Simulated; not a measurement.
System: LiCd in the Bh ordering, space group P-6m2.

```xyz
2
Lattice="3.1062 0.0000 0.0000 -1.5531 2.6901 0.0000 0.0000 0.0000 4.7706" Properties=species:S:1:pos:R:3 pbc="T T T"
Cd    0.0000    1.7934    1.1927
Li    1.5531    0.8967    3.5780
```

Level of theory: DFT PBE, scalar-relativistic, plane waves, PAW. Settings: cutoff 420 eV, 12×12×6 k-mesh, Methfessel-Paxton occupations, smearing width 0.2 eV, 18×18×8 scattering mesh, 3×3×2 q-mesh. The resistivity is not converged: the component that moves most changes by 15 % between the two finest meshes at 300 K. The structure is a hand-built model.

Phonon-limited, linearised Boltzmann equation on a 18x18x8 mesh.

The structure was built from a prototype and need not be the compound's stable phase.

What does the calculation give for the resistivity against temperature?

Above the Debye range the phonon population grows as T, and so does the scattering: the resistivity is close to linear in T. The resistivity is 14.4 μΩ cm at 300 K (along x), going as T^1.0 above 200 K; 20.0 μΩ cm at 300 K (along z), going as T^1.0 above 200 K.

Table of resistivity by temperature; values in μΩ cm:

```tsv
temperature (K)	along x	along z
20	0.258	0.251
50	1.57	2.15
77	2.90	4.01
100	4.10	5.66
150	6.73	9.30
200	9.33	12.9
300	14.4	20.0
400	19.4	27
600	29.0	40.6
800	38.4	53.8
```

Run time: 3.6 min on 4 threads of Arm Neoverse V2, shared host (DFPT phonons and electron-phonon coupling, PBE, LiCd, 2 atoms, k-mesh 12×12×6, cutoff 420 eV, q-mesh 3×3×2, dense mesh 18×18×8).

[Logs are printed without paths, hosts, clocks, repeated set-up lines and the standing remarks that a program may print on its own settings, such as how far it seeks lower states.]

[Hosts, paths, dates, database ids (printed as entryN), source tags and the programs' standing remarks are cut or masked in the printed files.]
